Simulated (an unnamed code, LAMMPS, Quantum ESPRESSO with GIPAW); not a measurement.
# Si8Ca8O24: predicting 29Si, 43Ca and 17O parameters site by site

The model is a silicate glass of 40 atoms, Si8Ca8O24, relaxed by DFT.

```xyz
40
Lattice="7.9842 0.2739 0.1740 0.2739 8.7133 0.1925 0.1740 0.1925 8.2019" Properties=species:S:1:pos:R:3 pbc="T T T"
Si    1.2732    1.9007    3.3732
Si    5.5898    1.3515    7.0917
Si    3.4108    5.9486    6.4972
Si    6.1961    1.3047    3.9936
Si    7.1585    4.1720    7.3003
Si    2.3323    7.2222    0.9301
Si    5.5595    3.8287    2.6297
Si    6.1520    5.7091    4.9554
Ca    1.1108    5.4875    3.8536
Ca    3.9282    1.3566    1.4678
Ca    3.7856    7.9542    4.1933
Ca    7.7752    1.6054    0.9259
Ca    2.4101    2.5099    6.0112
Ca    8.0706    7.6649    6.8882
Ca    5.4771    6.7301    1.1007
Ca    2.1211    4.0334    0.7457
O     1.3004    3.3429    4.1004
O     6.9588    5.6956    7.8868
O     7.3211    6.8072    4.8919
O     5.3782    2.7293    3.8802
O     7.7602    1.3793    3.4704
O     0.6735    3.2780    7.3760
O     3.9960    1.4219    7.2530
O     1.5977    5.9966    1.7265
O     6.2239    0.9078    5.6125
O     6.2303    2.7870    7.6348
O     1.4570    8.3680    8.3557
O     5.6337    8.9755    3.2734
O     3.2638    4.3967    6.7901
O     4.2044    3.7755    1.7416
O     2.2438    0.9574    4.2842
O     6.9356    3.5580    1.8684
O     4.8126    6.3798    5.6803
O     6.4921    8.9253    8.3078
O     2.2388    6.6221    5.5723
O     3.5547    6.6901    7.9871
O     1.7550    1.9800    1.8038
O     6.7195    4.3655    5.6859
O     3.4820    7.8666    1.9148
O     5.6245    5.3639    3.3960
```

Atoms are numbered through the whole cell, in this order.

```tsv
atom	surroundings	further	mean bond (Å)	bridge angle (°)
Si1	Q1	next 1 Si	1.647	147
Si2	Q2	next 2 Si	1.648	145
Si3	Q2	next 2 Si	1.643	139
Si4	Q3	next 3 Si	1.646	138
Si5	Q2	next 2 Si	1.668	138
Si6	Q1	next 1 Si	1.653	137
Si7	Q2	next 2 Si	1.652	126
Si8	Q3	next 3 Si	1.646	132
Ca9	Ca[4]	-	2.247	-
Ca10	Ca[6]	-	2.476	-
Ca11	Ca[5]	-	2.323	-
Ca12	Ca[7]	-	2.438	-
Ca13	Ca[5]	-	2.306	-
Ca14	Ca[6]	-	2.480	-
Ca15	Ca[5]	-	2.454	-
Ca16	Ca[6]	-	2.445	-
O17	non-bridging Si-O	near 2 Ca	1.615	-
O18	non-bridging Si-O	near 2 Ca	1.645	-
O19	non-bridging Si-O	near 2 Ca	1.605	-
O20	bridging Si-O-Si	-	1.661	124
O21	bridging Si-O-Si	near 1 Ca	1.674	147
O22	non-bridging Si-O	near 3 Ca	1.641	-
O23	non-bridging Si-O	near 2 Ca	1.604	-
O24	non-bridging Si-O	near 2 Ca	1.636	-
O25	bridging Si-O-Si	near 1 Ca	1.668	142
O26	bridging Si-O-Si	near 1 Ca	1.682	148
O27	non-bridging Si-O	near 2 Ca	1.616	-
O28	non-bridging Si-O	near 2 Ca	1.618	-
O29	non-bridging Si-O	near 2 Ca	1.586	-
O30	non-bridging Si-O	near 2 Ca	1.621	-
O31	non-bridging Si-O	near 2 Ca	1.632	-
O32	non-bridging Si-O	near 1 Ca	1.596	-
O33	bridging Si-O-Si	near 1 Ca	1.671	141
O34	non-bridging Si-O	near 4 Ca	1.656	-
O35	non-bridging Si-O	near 3 Ca	1.638	-
O36	bridging Si-O-Si	near 2 Ca	1.692	137
O37	non-bridging Si-O	near 3 Ca	1.644	-
O38	bridging Si-O-Si	-	1.658	128
O39	non-bridging Si-O	near 3 Ca	1.645	-
O40	bridging Si-O-Si	near 1 Ca	1.700	128
```

Estimate the calculated NMR parameters of the sites listed (PBE; shieldings by GIPAW, field gradients by a separate PAW run).

Reference lines, from the same functional and files: 29Si: δ = (307.6 − σ) / 1.246, zero at TMS, fitted to 11 measured sites in Al2Si2O5(OH)4, Al2SiO5, BaSiO3, Li2Si2O5, LiAlSi2O6, Mg3Si4O10(OH)2, Na2Si2O5, SiO2 and SrLi2SiO4 and others, with a scatter of 1.4 ppm (standard error over the points kept). Those crystals were relaxed in atoms and cell by the unnamed code on the PAW set used for this model (soft_1). The σ that goes into the line is σ_iso plus the shape term of a spherical sample, 7.7 ppm here. No line is used for 43Ca: fewer than four measured compounds were at hand. The silicon line rests on four-coordinate oxides alone.

σ_iso holds no macroscopic shape term. C_Q is for 43Ca and 17O.

```tsv
atom	σ_iso (ppm)	span (ppm)	δ_iso (ppm)	C_Q (MHz)	η_Q
Si1	412.0	50.1	-89.9	-	-
Si2	408.2	89.2	-86.9	-	-
Si3	410.6	105.7	-88.8	-	-
Si4	411.9	64.2	-89.9	-	-
Si5	414.2	97.3	-91.7	-	-
Si6	403.1	117.9	-82.8	-	-
Si7	404.2	137.2	-83.7	-	-
Si8	406.5	73.4	-85.5	-	-
Ca9	1001	142	-	-4.58	0.55
Ca10	1033	62	-	2.63	0.81
Ca11	1027	100	-	-4.96	0.18
Ca12	1069	89	-	-4.21	0.67
Ca13	1033	106	-	-6.13	0.28
Ca14	1081	102	-	5.64	0.65
Ca15	1111	128	-	4.44	0.55
Ca16	1037	140	-	1.77	0.78
O17	88.1	-	-	-3.05	0.20
O18	73.1	-	-	-4.26	0.66
O19	71.8	-	-	-3.05	0.40
O20	159.5	-	-	-4.89	0.62
O21	179.7	-	-	-5.89	0.36
O22	101.7	-	-	-3.72	0.17
O23	108.1	-	-	-3.05	0.78
O24	75.9	-	-	-3.00	0.40
O25	184.4	-	-	-5.49	0.36
O26	154.1	-	-	-6.38	0.17
O27	119.0	-	-	-3.33	0.47
O28	102.7	-	-	-2.98	0.53
O29	103.6	-	-	-2.82	0.47
O30	109.5	-	-	-3.14	0.79
O31	79.6	-	-	-2.71	0.43
O32	85.2	-	-	-3.04	0.56
O33	165.9	-	-	-5.37	0.40
O34	94.3	-	-	-2.75	0.27
O35	104.5	-	-	-2.67	0.55
O36	163.1	-	-	-4.72	0.68
O37	77.0	-	-	-3.30	0.19
O38	156.5	-	-	-5.71	0.30
O39	85.6	-	-	-2.84	0.10
O40	173.4	-	-	-4.78	0.81
```

The mean 29Si shift doesn't fall clearly at every step from Q1 to Q3 here (-1.4 and +0.1 ppm per bridge), as the usual order would have it; the classes hold few atoms. The 43Ca classes overlap, and bond length explains only part of their spread (correlation with the shift (read from the shieldings) -0.70 over 8 atoms). Non-bridging oxygens have smaller couplings than bridging ones (mean P_Q 3.2 against 5.6 MHz), as their bonds to the modifiers are more ionic. The shares of structural units belong to this one small cell, cooled at 50 K/ps, and are not those of a real glass; strain and the lack of motion tend to raise C_Q of tetrahedral and modifier sites. In tests on four oxide crystals this set-up gave field gradients 4 to 9 % above those of a second PAW code at oxygen, and 6 % below at Al in corundum. Semilocal functionals place the empty d states of Ca too low, which deshields neighbouring O and F too much. The response used a single k-point, (¼, ¼, ¼). In tests on three oxide cells of about 25 atoms that left errors of 1 to 3.5 ppm on Si and Al, under 1 ppm on B, Li and H and 5 to 12 ppm on O (r.m.s., against a shifted 2×2×2 mesh); other nuclei were not tested. Spans missed by up to 10 ppm on Si and Al and by tens of ppm on O, so none are given for anions.

Wall times in the study that this comes from, which may hold more runs than are used here (PBE, CaSiO3, 40 atoms), on shared hosts:

| program | run | k-mesh | cutoff | hardware | wall time |
| --- | --- | --- | --- | --- | --- |
| unnamed code | SCF and fields at the nuclei | 2×2×2 | 420 eV | 4 threads of Arm Neoverse V1 | 31 s |

Each time is that of one step. Some steps read the files of earlier runs, which need not all be listed here.

[Logs are printed without paths, hosts, clocks, repeated set-up lines and the standing remarks that a program may print on its own settings, such as how far it seeks lower states.]

[Hosts, paths, dates, database ids (printed as entryN), source tags and the programs' standing remarks are cut or masked in the printed files.]

[Where a shifted k mesh is named, it is that of the shielding runs; field gradients and relaxations by the unnamed code can have run on the unshifted mesh.]

[This study's Quantum ESPRESSO runs used a patched development version (8.0dev).]
